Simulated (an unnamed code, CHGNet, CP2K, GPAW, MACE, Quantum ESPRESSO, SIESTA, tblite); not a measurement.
# What went wrong? Quantum ESPRESSO on Nb(100)/C(110) interface (80 atoms)

Program: Quantum ESPRESSO 7.5, a calculation on a cell of 20 Nb and 60 C, with vacuum.

pw.in

```
&control
  calculation = 'scf'
  pseudo_dir = './pseudo'
  outdir = './tmp'
  disk_io = 'none'
  tprnfor = .true.
/
&system
  ibrav = 0
  nat = 80
  ntyp = 2
  ecutwfc = 45
  ecutrho = 360
  nosym = .true.
  occupations = 'smearing'
  smearing = 'fd'
  degauss = 0.003675
  nbnd = 100
/
&electrons
  conv_thr = 4.0e-07
  electron_maxstep = 50
  mixing_beta = 0.2
  mixing_mode = 'local-TF'
  diagonalization = 'david'
/
ATOMIC_SPECIES
Nb 92.906 Nb.upf
C 12.011 C.upf
CELL_PARAMETERS angstrom
7.13400 0.00000 0.00000
0.00000 7.56670 0.00000
0.00000 0.00000 24.45984
ATOMIC_POSITIONS crystal
Nb 0.59519 0.79450 0.24563
Nb 0.90035 0.69875 0.31384
Nb 0.59631 0.79944 0.37907
Nb 0.49538 0.49888 0.44656
Nb 0.19824 0.59914 0.24606
Nb 0.50701 0.50118 0.31056
Nb 0.20004 0.59623 0.38106
Nb 0.10307 0.29962 0.44931
Nb 0.80662 0.40440 0.24479
Nb 0.10001 0.29925 0.31171
[... 66 atom lines left out ...]
C 0.13176 0.73857 0.70091
C 0.25873 0.91013 0.70408
C 0.37529 0.91300 0.75234
C 0.00572 0.74088 0.75417
K_POINTS gamma
```

The run is started by

```
$ OMP_NUM_THREADS=1 mpirun -np 4 pw.x -in pw.in > output.txt
```

What it wrote:

```text
Program PWSCF
     gamma-point specific algorithms are used
 %%%%%%%%%%%%%%%%%%%%%%%%%%%%%%%%%%%%%%%%%%%%%%%%%%%%%%%%%%%%%%%%%%%%%%%%%%%%%%
     Error in routine setup (1):
     too few bands
 %%%%%%%%%%%%%%%%%%%%%%%%%%%%%%%%%%%%%%%%%%%%%%%%%%%%%%%%%%%%%%%%%%%%%%%%%%%%%%
```

It took 0.64 s on 4 MPI ranks of Arm Neoverse V1, shared host; peak memory 0.48 GiB.

Banners, paths, timers and routine set-up lines are dropped from the logs unmarked, and long logs keep their key lines alone; longer cuts are marked.

Q: Find the fault and mend it.

Too few bands: bands 100. Mend: ask for at least half as many bands as electrons, and some more for the smearing.

The program stopped at the start.

[Also dropped from logs without a mark: logging warnings of Python, and SIESTA's first energy breakdown and zero terms.]

[Logs are printed without paths, hosts, clocks, repeated set-up lines and the standing remarks that a program may print on its own settings, such as how far it seeks lower states.]

[Hosts, paths, dates, database ids (printed as entryN), source tags and the programs' standing remarks are cut or masked in the printed files.]
